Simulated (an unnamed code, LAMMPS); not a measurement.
# Glassy 71SiO2-12Al2O3-17CaO (mol %) (74 atoms): a short ab initio trajectory, part 3 of 3

Aim: follow glassy 71SiO2-12Al2O3-17CaO (mol %) (74 atoms) for a short time with forces from DFT, then look at structure and electrons in the last frame.

unnamed code; Kohn-Sham DFT, PBE, PAW (set soft_2), plane waves.

The cell: 17 Si, 6 Al, 4 Ca and 47 O. The quench rate of 500 K/ps is orders of magnitude faster than experiment. The starting topology of bonds comes from the classical model. Only the Γ point is sampled, in a cell whose shortest periodic width is 10 Å.

So far, density (g/cm³): step 4 (structure statistics late in the run) 2.72.

### Step 5. Single point at the last frame (continued)

The surroundings of O42, whose charge lies farthest from its element's mean, nearest first, numbered as they follow in the input and with coordinates relative to it.

```csv
atom,x,y,z,distance (Å),bonds,Löwdin charge (e),Fx,Fy,Fz (eV/Å)
O42,0.00,0.00,0.00,0.00,2,-0.99,0.64,0.39,0.38
Si3,-1.33,-0.73,-0.32,1.55,4,1.69,0.26,0.11,-1.94
Ca27,2.01,0.31,0.57,2.11,7,1.80,-0.39,-0.22,-0.60
O28,-2.62,0.35,-0.14,2.65,3,-0.85,-0.71,-1.48,0.14
O46,-1.49,-1.09,-1.97,2.70,2,-0.79,-0.05,0.02,0.96
O48,-1.80,-2.05,0.53,2.78,3,-0.82,-0.40,-0.26,0.94
O37,0.30,-2.99,-0.49,3.04,2,-0.84,-1.35,-0.67,0.33
O31,-0.25,1.68,-2.66,3.15,2,-0.78,0.72,-0.36,-0.56
O53,2.25,-2.05,1.11,3.24,3,-0.87,-0.15,0.68,1.00
Si10,-2.59,1.95,0.16,3.24,4,1.77,-1.06,-0.29,1.38
O33,-1.92,2.09,1.65,3.28,2,-0.79,-0.10,0.80,-0.88
O34,2.17,0.80,-2.34,3.29,3,-0.79,2.10,-0.19,1.68
O60,-1.78,2.60,-1.03,3.32,2,-0.77,-0.38,0.88,0.12
O40,0.77,3.20,-0.62,3.35,2,-0.77,-1.05,-0.20,-1.11
```

The column of bonds counts only the pairs O-Si within 2.12 Å, O-Al within 2.27 Å, O-Ca within 3.08 Å; other neighbours, such as metal atoms beside each other in a compound, aren't counted, and periodic images can show an atom twice.

### Step 6. Another try, on a changed input

A doubtful change is made on purpose, to see how the program answers.

Input file input.yaml:

```yaml
crystal:
  lattice:
    - [9.81697, 0.0, 0.0]
    - [0.0, 9.81697, 0.0]
    - [0.0, 0.0, 9.81697]
  atoms:
    - { symbol: Si, position: [0.83224, 0.28889, 0.64392] }
    - { symbol: Si, position: [0.83564, 0.49143, 0.25441] }
    - { symbol: Si, position: [0.78926, 0.57116, 0.56686] }
    - { symbol: Si, position: [0.71878, 0.80853, 0.92298] }
    - { symbol: Si, position: [0.98147, 0.17866, 0.92039] }
    - { symbol: Si, position: [0.82475, 0.19397, 0.20852] }
    - { symbol: Si, position: [0.88485, 0.95157, 0.42001] }
    - { symbol: Si, position: [0.3686, 0.87377, 0.7341] }
    - { symbol: Si, position: [0.30649, 0.68791, 0.384] }
    - { symbol: Si, position: [0.66133, 0.8433, 0.61649] }
    - { symbol: Si, position: [0.03039, 0.74825, 0.25621] }
    - { symbol: Si, position: [0.02119, 0.87668, 0.96704] }
    - { symbol: Si, position: [0.39658, 0.98473, 0.34885] }
    - { symbol: Si, position: [0.19324, 0.40521, 0.87126] }
    - { symbol: Si, position: [0.15931, 0.02563, 0.53907] }
    - { symbol: Si, position: [0.72293, 0.48022, 0.97705] }
    - { symbol: Si, position: [0.49261, 0.2565, 0.8713] }
    - { symbol: Al, position: [0.44291, 0.95711, 0.01889] }
    - { symbol: Al, position: [0.12667, 0.32888, 0.5676] }
    - { symbol: Al, position: [0.49865, 0.19562, 0.17579] }
    - { symbol: Al, position: [0.37295, 0.41193, 0.38414] }
    - { symbol: Al, position: [0.26367, 0.70836, 0.93764] }
    - { symbol: Al, position: [0.55904, 0.20057, 0.55313] }
    - { symbol: Ca, position: [0.15063, 0.38922, 0.18408] }
    - { symbol: Ca, position: [0.48817, 0.52415, 0.68391] }
    - { symbol: Ca, position: [0.52874, 0.70231, 0.1712] }
    - { symbol: Ca, position: [0.1298, 0.67708, 0.6581] }
    - { symbol: O, position: [0.65844, 0.68033, 0.58554] }
    - { symbol: O, position: [0.66789, 0.63834, 0.92088] }
    - { symbol: O, position: [0.90953, 0.34077, 0.24583] }
    - { symbol: O, position: [0.8994, 0.81606, 0.32898] }
    - { symbol: O, position: [0.4985, 0.88678, 0.63101] }
    - { symbol: O, position: [0.72957, 0.8575, 0.7677] }
    - { symbol: O, position: [0.14632, 0.72659, 0.36157] }
    - { symbol: O, position: [0.53195, 0.19219, 0.7287] }
    - { symbol: O, position: [0.19908, 0.3727, 0.42191] }
    - { symbol: O, position: [0.9562, 0.34088, 0.5495] }
    - { symbol: O, position: [0.49402, 0.07814, 0.42786] }
    - { symbol: O, position: [0.05716, 0.03052, 0.91612] }
    - { symbol: O, position: [0.00411, 0.97109, 0.53664] }
    - { symbol: O, position: [0.97183, 0.58861, 0.20896] }
    - { symbol: O, position: [0.92522, 0.64508, 0.59974] }
    - { symbol: O, position: [0.40494, 0.81644, 0.35835] }
    - { symbol: O, position: [0.66507, 0.21105, 0.2136] }
    - { symbol: O, position: [0.59649, 0.38201, 0.92892] }
    - { symbol: O, position: [0.77361, 0.5342, 0.39925] }
    - { symbol: O, position: [0.10658, 0.76989, 0.87793] }
    - { symbol: O, position: [0.74177, 0.43675, 0.65402] }
    - { symbol: O, position: [0.38375, 0.31678, 0.23153] }
    - { symbol: O, position: [0.17546, 0.16217, 0.62395] }
    - { symbol: O, position: [0.35455, 0.34979, 0.84537] }
    - { symbol: O, position: [0.20274, 0.52629, 0.9765] }
    - { symbol: O, position: [0.15418, 0.43653, 0.71313] }
    - { symbol: O, position: [0.48536, 0.36905, 0.50343] }
    - { symbol: O, position: [0.19324, 0.40521, 0.87126] }
    - { symbol: O, position: [0.36345, 0.5655, 0.27643] }
    - { symbol: O, position: [0.88488, 0.21579, 0.79438] }
    - { symbol: O, position: [0.07845, 0.83161, 0.1234] }
    - { symbol: O, position: [0.86889, 0.42694, 0.96584] }
    - { symbol: O, position: [0.74359, 0.91006, 0.49498] }
    - { symbol: O, position: [0.88493, 0.15426, 0.06142] }
    - { symbol: O, position: [0.35869, 0.71296, 0.78076] }
    - { symbol: O, position: [0.49092, 0.15041, 0.99354] }
    - { symbol: O, position: [0.41844, 0.02619, 0.19131] }
    - { symbol: O, position: [0.24687, 0.90944, 0.62428] }
    - { symbol: O, position: [0.37294, 0.97627, 0.85923] }
    - { symbol: O, position: [0.86773, 0.07464, 0.31251] }
    - { symbol: O, position: [0.23501, 0.01277, 0.39334] }
    - { symbol: O, position: [0.70383, 0.51151, 0.15447] }
    - { symbol: O, position: [0.35236, 0.7907, 0.06646] }
    - { symbol: O, position: [0.32717, 0.61209, 0.52616] }
    - { symbol: O, position: [0.86508, 0.82179, 0.98225] }
    - { symbol: O, position: [0.60696, 0.87818, 0.01297] }
    - { symbol: O, position: [0.73517, 0.18216, 0.56759] }
kpoints:
  mp_grid: { grid: [1, 1, 1] }
hamiltonian:
  xc: pbe
scf:
  occupations: { method: fermi_dirac, width: 0.025 }
  max_iter: 80
output:
  forces: true
```

On the command line:

```console
$ dft run input.yaml --threads 4 --pin off --max-ram 8192MiB --backend cpu --events-out ev --progress --plain --runs-dir out
```

Numbers of over 12 decimals in the logs are rounded to 6 here.

The program printed:

```text
Error: atoms 13 (Si) and 54 (O) coincide: fractional positions [0.19324, 0.40521, 0.87126] and [0.19324, 0.40521, 0.87126] are 0.00e0 Å apart, within the symmetry tolerance 1e-5 (fractional) on every axis — remove the duplicate or separate the sites (indices count the expanded atom list at the failing check: [...]
```

It took 0.03 s on 4 threads of Intel Xeon Platinum 8259CL at 2.50GHz (Skylake/Cascade Lake), shared host; peak memory 0.045 GiB.

The input was rejected at the start.

The program's message: “Error: atoms 13 (Si) and 54 (O) coincide: fractional positions [0.19324, 0.40521, 0.87126] and [0.19324, 0.40521, 0.87126] are 0.00e0 Å apart, within the symmetry tolerance 1e-5 (fractional) on every …”

The fault in the input: atoms that overlap (crystal.atoms[54].position = [0.19324, 0.40521, 0.87126]). The fix is to restore the position.

### Step 7. Other settings

Changed here: hamiltonian.pseudopotentials.kind = "paw", hamiltonian.pseudopotentials.source = "jth", magnetization.spin_polarized = true and starting moments = "other".

This step: Kohn-Sham DFT, PBE, PAW (jth set), plane waves (unnamed code).

Input file input.yaml:

```yaml
crystal:
  lattice:
    - [9.81697, 0.0, 0.0]
    - [0.0, 9.81697, 0.0]
    - [0.0, 0.0, 9.81697]
  atoms:
    - { symbol: Si, position: [0.83224, 0.28889, 0.64392], spin: -4.0 }
    - { symbol: Si, position: [0.83564, 0.49143, 0.25441], spin: 0.5 }
    - { symbol: Si, position: [0.78926, 0.57116, 0.56686], spin: 1.0 }
    - { symbol: Si, position: [0.71878, 0.80853, 0.92298], spin: 1.0 }
    - { symbol: Si, position: [0.98147, 0.17866, 0.92039], spin: -2.0 }
    - { symbol: Si, position: [0.82475, 0.19397, 0.20852], spin: 1.0 }
    - { symbol: Si, position: [0.88485, 0.95157, 0.42001], spin: -2.0 }
    - { symbol: Si, position: [0.3686, 0.87377, 0.7341], spin: 1.0 }
    - { symbol: Si, position: [0.30649, 0.68791, 0.384], spin: -2.0 }
    - { symbol: Si, position: [0.66133, 0.8433, 0.61649], spin: -1.0 }
    - { symbol: Si, position: [0.03039, 0.74825, 0.25621], spin: -1.0 }
    - { symbol: Si, position: [0.02119, 0.87668, 0.96704], spin: 4.0 }
    - { symbol: Si, position: [0.39658, 0.98473, 0.34885], spin: 2.0 }
    - { symbol: Si, position: [0.19324, 0.40521, 0.87126], spin: 4.0 }
    - { symbol: Si, position: [0.15931, 0.02563, 0.53907], spin: -2.0 }
    - { symbol: Si, position: [0.72293, 0.48022, 0.97705], spin: 0.5 }
    - { symbol: Si, position: [0.49261, 0.2565, 0.8713], spin: 2.0 }
    - { symbol: Al, position: [0.44291, 0.95711, 0.01889], spin: 4.0 }
    - { symbol: Al, position: [0.12667, 0.32888, 0.5676], spin: 4.0 }
    - { symbol: Al, position: [0.49865, 0.19562, 0.17579], spin: -0.5 }
    - { symbol: Al, position: [0.37295, 0.41193, 0.38414], spin: 1.0 }
    - { symbol: Al, position: [0.26367, 0.70836, 0.93764], spin: -0.5 }
    - { symbol: Al, position: [0.55904, 0.20057, 0.55313], spin: -1.0 }
    - { symbol: Ca, position: [0.15063, 0.38922, 0.18408], spin: -0.5 }
    - { symbol: Ca, position: [0.48817, 0.52415, 0.68391], spin: 2.0 }
    - { symbol: Ca, position: [0.52874, 0.70231, 0.1712], spin: 4.0 }
    - { symbol: Ca, position: [0.1298, 0.67708, 0.6581], spin: 2.0 }
    - { symbol: O, position: [0.65844, 0.68033, 0.58554], spin: 1.0 }
    - { symbol: O, position: [0.66789, 0.63834, 0.92088], spin: 0.5 }
    - { symbol: O, position: [0.90953, 0.34077, 0.24583], spin: 2.0 }
    - { symbol: O, position: [0.8994, 0.81606, 0.32898], spin: -4.0 }
    - { symbol: O, position: [0.4985, 0.88678, 0.63101], spin: -2.0 }
    - { symbol: O, position: [0.72957, 0.8575, 0.7677], spin: -1.0 }
    - { symbol: O, position: [0.14632, 0.72659, 0.36157], spin: -2.0 }
    - { symbol: O, position: [0.53195, 0.19219, 0.7287], spin: -4.0 }
    - { symbol: O, position: [0.19908, 0.3727, 0.42191], spin: -1.0 }
    - { symbol: O, position: [0.9562, 0.34088, 0.5495], spin: -4.0 }
    - { symbol: O, position: [0.49402, 0.07814, 0.42786], spin: 2.0 }
    - { symbol: O, position: [0.05716, 0.03052, 0.91612], spin: 4.0 }
    - { symbol: O, position: [0.00411, 0.97109, 0.53664], spin: 0.5 }
    - { symbol: O, position: [0.97183, 0.58861, 0.20896], spin: -1.0 }
    - { symbol: O, position: [0.92522, 0.64508, 0.59974], spin: 4.0 }
    - { symbol: O, position: [0.40494, 0.81644, 0.35835], spin: 1.0 }
    - { symbol: O, position: [0.66507, 0.21105, 0.2136], spin: -1.0 }
    - { symbol: O, position: [0.59649, 0.38201, 0.92892], spin: 4.0 }
    - { symbol: O, position: [0.77361, 0.5342, 0.39925], spin: -2.0 }
    - { symbol: O, position: [0.10658, 0.76989, 0.87793], spin: -2.0 }
    - { symbol: O, position: [0.74177, 0.43675, 0.65402], spin: -4.0 }
    - { symbol: O, position: [0.38375, 0.31678, 0.23153], spin: 2.0 }
    - { symbol: O, position: [0.17546, 0.16217, 0.62395], spin: -0.5 }
    - { symbol: O, position: [0.35455, 0.34979, 0.84537], spin: 4.0 }
    - { symbol: O, position: [0.20274, 0.52629, 0.9765], spin: 1.0 }
    - { symbol: O, position: [0.15418, 0.43653, 0.71313], spin: 2.0 }
    - { symbol: O, position: [0.48536, 0.36905, 0.50343], spin: 4.0 }
    - { symbol: O, position: [0.10867, 0.28564, 0.96107], spin: 2.0 }
    - { symbol: O, position: [0.36345, 0.5655, 0.27643], spin: -0.5 }
    - { symbol: O, position: [0.88488, 0.21579, 0.79438], spin: 4.0 }
    - { symbol: O, position: [0.07845, 0.83161, 0.1234], spin: -2.0 }
    - { symbol: O, position: [0.86889, 0.42694, 0.96584], spin: 2.0 }
    - { symbol: O, position: [0.74359, 0.91006, 0.49498], spin: 1.0 }
    - { symbol: O, position: [0.88493, 0.15426, 0.06142], spin: 0.5 }
    - { symbol: O, position: [0.35869, 0.71296, 0.78076], spin: 1.0 }
    - { symbol: O, position: [0.49092, 0.15041, 0.99354], spin: 4.0 }
    - { symbol: O, position: [0.41844, 0.02619, 0.19131], spin: 2.0 }
    - { symbol: O, position: [0.24687, 0.90944, 0.62428], spin: 1.0 }
    - { symbol: O, position: [0.37294, 0.97627, 0.85923], spin: -4.0 }
    - { symbol: O, position: [0.86773, 0.07464, 0.31251], spin: -0.5 }
    - { symbol: O, position: [0.23501, 0.01277, 0.39334], spin: -2.0 }
    - { symbol: O, position: [0.70383, 0.51151, 0.15447], spin: 4.0 }
    - { symbol: O, position: [0.35236, 0.7907, 0.06646], spin: 1.0 }
    - { symbol: O, position: [0.32717, 0.61209, 0.52616], spin: -4.0 }
    - { symbol: O, position: [0.86508, 0.82179, 0.98225], spin: -0.5 }
    - { symbol: O, position: [0.60696, 0.87818, 0.01297], spin: 1.0 }
    - { symbol: O, position: [0.73517, 0.18216, 0.56759], spin: -2.0 }
kpoints:
  mp_grid: { grid: [1, 1, 1] }
hamiltonian:
  xc: pbe
  pseudopotentials: { kind: paw, source: jth }
scf:
  occupations: { method: fermi_dirac, width: 0.025 }
output:
  forces: true
  stress: true
  populations: intrinsic
  dos:
    method: { smearing: { sigma: 0.08 } }
    de: 0.1
    projected: { site_lists: { Al: [Al], Ca: [Ca], O: [O], Si: [Si] } }
  eigenvalues: true
magnetization:
  spin_polarized: true
```

The program printed:

```text
Warning: <dir> the checks of this Si dataset prove no rule for summing its radial tables, as where they were carried onto another mesh than they were made on, and Gregory's rule is taken, under which a leading mesh point left out moves its sums only by what lay on the interval it spanned. [...]
Warning: <dir> the checks of this Al dataset prove no rule for summing its radial tables, as where they were carried onto another mesh than they were made on, and Gregory's rule is taken, under which a leading mesh point left out moves its sums only by what lay on the interval it spanned. [...]
Warning: <dir> the checks of this Ca dataset prove no rule for summing its radial tables, as where they were carried onto another mesh than they were made on, and Gregory's rule is taken, under which a leading mesh point left out moves its sums only by what lay on the interval it spanned. [...]
Warning: <dir> the checks of this O dataset prove no rule for summing its radial tables, as where they were carried onto another mesh than they were made on, and Gregory's rule is taken, under which a leading mesh point left out moves its sums only by what lay on the interval it spanned. [...]
[...]
Crystal: 74 atoms, lattice volume = 946.090 Å³
Basis set: ecut = 1380 eV, 110195 PW (Γ), exchange–correlation on 300×300×300 points (8 copies of the dense FFT grid, shifted against one another)
Bands: 353, of which v1, the nominal top of the filled ones, is band 204 counted from 1 (203 counted from 0)
Symmetry: 1 space group operations
[...]
k-points: 1
[...]
Starting moments: Σ|m| = 150 μB on 74 of 74 sites
[...]
SCF iter   1: F=—  HF=-47992.355274 eV  |F-HF|=—  |Δ(HF+E_count)|=         —  Δρ=1.61e-1 (↑1.56e-1 ↓1.61e-1)  dr2=5.24e2  dr2_m=1.71e2  M=10.869 μB ∫|m|=31.038 μB  β_m=0.30  ethr=3.10e-3  ⟨swp⟩=8.0  Hψ=3757  notcnv=0  defer=221
[...]
spin=Collinear: Kerker preconditioning applied to the charge; magnetization (m = ρ↑ − ρ↓) channel mixes plain (no charge-response kernel on spin).
SCF iter   2: F=—  HF=-48009.688419 eV  |F-HF|=—  |Δ(HF+E_count)|=    1.73e1  Δρ=1.34e-1 (↑1.27e-1 ↓1.34e-1)  dr2=7.15e1  dr2_m=1.35e2  M=0.000 μB ∫|m|=13.667 μB  β_m=0.30  ethr=3.10e-3  ⟨swp⟩=4.0  Hψ=1204  notcnv=0  defer=262
[...]
spin=Collinear: Resta preconditioning applied to the charge; magnetization (m = ρ↑ − ρ↓) channel mixes plain (no charge-response kernel on spin).
SCF iter   3: F=—  HF=-48028.041061 eV  |F-HF|=—  |Δ(HF+E_count)|=    1.84e1  Δρ=9.45e-2 (↑9.26e-2 ↓9.45e-2)  dr2=2.35e1  dr2_m=7.25e1  M=0.000 μB ∫|m|=10.807 μB  β_m=0.30  ethr=3.10e-3  ⟨swp⟩=3.0  Hψ=1181  notcnv=0  defer=258
[...]
SCF iter   7: F=—  HF=-48053.750030 eV  |F-HF|=—  |Δ(HF+E_count)|=    2.32e0  Δρ=2.82e-2 (↑2.82e-2 ↓2.76e-2)  dr2=1.09e-1  dr2_m=6.75e0  M=0.000 μB ∫|m|=4.061 μB  β_m=0.30  ethr=1.28e-4  ⟨swp⟩=5.0  Hψ=1214  notcnv=0  defer=263
[...]
spin-set hold released at iteration 7 (site moments contracting): the magnetisation degrees of freedom join the quasi-Newton model from the next iteration; the mixer history was flushed
SCF iter   8: F=—  HF=-48055.054616 eV  |F-HF|=—  |Δ(HF+E_count)|=    1.30e0  Δρ=2.10e-2 (↑2.10e-2 ↓2.10e-2)  dr2=5.29e-2  dr2_m=3.82e0  M=0.000 μB ∫|m|=3.173 μB  β_m=0.65  ethr=2.67e-5  ⟨swp⟩=5.0  Hψ=872  notcnv=0  defer=263
SCF iter   9: F=—  HF=-48056.747288 eV  |F-HF|=—  |Δ(HF+E_count)|=    1.69e0  Δρ=2.03e-3 (↑2.03e-3 ↓1.41e-3)  dr2=4.23e-2  dr2_m=1.30e-2  M=0.000 μB ∫|m|=0.319 μB  β_m=0.62  ethr=1.30e-5  ⟨swp⟩=5.0  Hψ=1895  notcnv=0  defer=263
[...]
SCF iter  17: F=—  HF=-48056.752125 eV  |F-HF|=—  |Δ(HF+E_count)|=   1.02e-8  Δρ=3.01e-7 (↑3.01e-7 ↓2.93e-7)  dr2=2.18e-9  dr2_m=4.37e-10  M=0.000 μB ∫|m|=0.000 μB  β_m=0.85  ethr=6.39e-12  ⟨swp⟩=5.0  Hψ=2001  notcnv=0
SCF iter  18: F=-48056.752125 eV  HF=-48056.752125 eV  |F-HF|=3.71e-10  |Δ(HF+E_count)|=   1.58e-9  Δρ=1.67e-7 (↑1.54e-7 ↓1.67e-7)  dr2=7.13e-10  dr2_m=2.70e-11  M=0.000 μB ∫|m|=0.000 μB  ethr=1.00e-12  ⟨swp⟩=4.0  Hψ=1381  notcnv=0
SCF 1 converged in 18 iterations: F = -48056.752125 eV  dr2 = 7.13e-10
[...]
WARN: the starting moments were not kept: the SCF closed with an absolute magnetisation of 1.5e-5 μB, where they sum to 150 μB in size (74 sites). That is at most 0.1 of that sum. Measured as dr2_m measures the in/out step, that magnetisation stands 3.3e-12 eV from none, [...]
SCF converged after 18 iterations
Magnetization: 0.0000 μB (204.0000 up, 204.0000 down)
Absolute magnetization: 0.0000 μB (∫|ρ↑−ρ↓|, with the PAW one-centre terms)
[...]
Per-site moments (μB) at R_I (Å): [(-9.06544692849027e-8, 0.660952), (1.0101792128442776e-8, 0.661144), (5.497344815934051e-8, 0.640671), (-3.2603594397929444e-9, 0.641465), (-1.9214809926013177e-8, 0.660289), [...]
Free energy (F): -48056.752125 eV
[...]
Internal energy: -48056.752125 eV  (E = F + TS)
E sigma→0 (E₀):  -48056.752125 eV
Fermi energy:    6.517778 eV
[...]
Σ components = -48056.752125   (vs F -48056.752125, Δ=0.00e0)
--- Forces (eV/Å), atoms counted from 1 ---
  atom   1  Si     0.46908046    -0.20654631     0.32985510
  atom   2  Si     0.98427105     0.89593288    -0.20481835
  atom   3  Si     0.27045704     0.14329363    -1.92860985
  atom   4  Si    -1.05932410    -2.77018487    -1.83860809
[...]
atom  74  O      0.42290361     0.25321431    -0.35260527
  max |Σ_I F_I| component: 1.22e-5 eV/Å
--- Stress (GPa, compression-positive) ---
        3.350595      -0.490360       0.155343
       -0.490360       0.093958       1.159688
        0.155343       1.159688       2.946764
  P = ⅓ Tr σ = 2.1304 GPa (21.304 kbar)
--- Band table (eV) ---
[...]
--- intrinsic populations: 74 sites ---
  site symbol       q [e]    m [muB]
     0     Si      2.2413    -0.0000
     1     Si      2.2514     0.0000
     2     Si      2.2868     0.0000
[...]
73      O      6.9322    -0.0000
  spilling = 0.000000 (of n_electrons = 408.000000)
```

Wall time 2.8 min (4 threads); peak memory 7.6 GiB; 11 min of CPU time.

The program notes that it cut back its work space to fit the memory limit and starting moments were not kept. Further notices: radial quadrature taken.

Geometry and reference: those of the single point at the last frame.

Forces differ from those of the single point at the last frame by 85 meV/Å r.m.s., 8.4 % of their size; the pressure by -1.0 GPa and the gap by -0.0058 eV. It took 2.8 min and 18 cycles; the reference's time can't be set against it, since the two runs asked for unlike analyses.

### Step 8. Summary of results

| Item | Value |
| --- | --- |
| mean temperature, second half | 360.1 K |
| temperature swing, second half | 42.69 K |
| slope of the conserved energy against time, by least squares | -0.3263 meV/atom/ps |
| free energy per atom | -649.4313 eV/atom |
| pressure | 3.133 GPa |
| r.m.s. force component | 1.013 eV/Å |
| gap (highest filled to lowest empty level) | 3.474 eV |
| wall time of the 3 DFT runs | 12 min |

In words: Over the second half of 200 fs the temperature averages 360 K with swings of 43 K r.m.s. The conserved energy stays within 0.13 meV/atom, peak to peak. The mean temperature of 360 K lies well off the 300 K of the input, so the thermostat hasn't yet brought the run to equilibrium. The count of bonds goes from 120 in the first frame to 120 in the last, by one set of cutoffs: 3 pairs passed out of them and 3 came within. The run spans 0.20 ps, too short for its means to be equilibrium values. By these cutoffs 83 % of Al atoms have 4, 75 % of Ca atoms have 7, 49 % of O atoms have 3 and all Si atoms have 4 bonded neighbours. 89 % of the oxygens bridge two formers (Si and Al) and 6 % are non-bridging; 4 % join three.

Filled and empty levels are parted by 3.47 eV (at Γ alone); a semilocal functional tends to put such gaps too low. In a disordered cell it changes from sample to sample, and tail or defect levels can set it.

Caveats: The network of bonds at the start is that of the classical potential that made the cell; in DFT 3 of its 120 bonded pairs passed out of the cutoffs and 3 came within them. The stress is far from hydrostatic: its diagonal is 4.3, 1.1, 3.9 GPa, compression counted positive. The pressure of 3.1 GPa is that of one thermal frame at a volume set beforehand, without the kinetic term.

[Logs are printed without paths, hosts, clocks, repeated set-up lines and the standing remarks that a program may print on its own settings, such as how far it seeks lower states.]

[Hosts, paths, dates, database ids (printed as entryN), source tags and the programs' standing remarks are cut or masked in the printed files.]
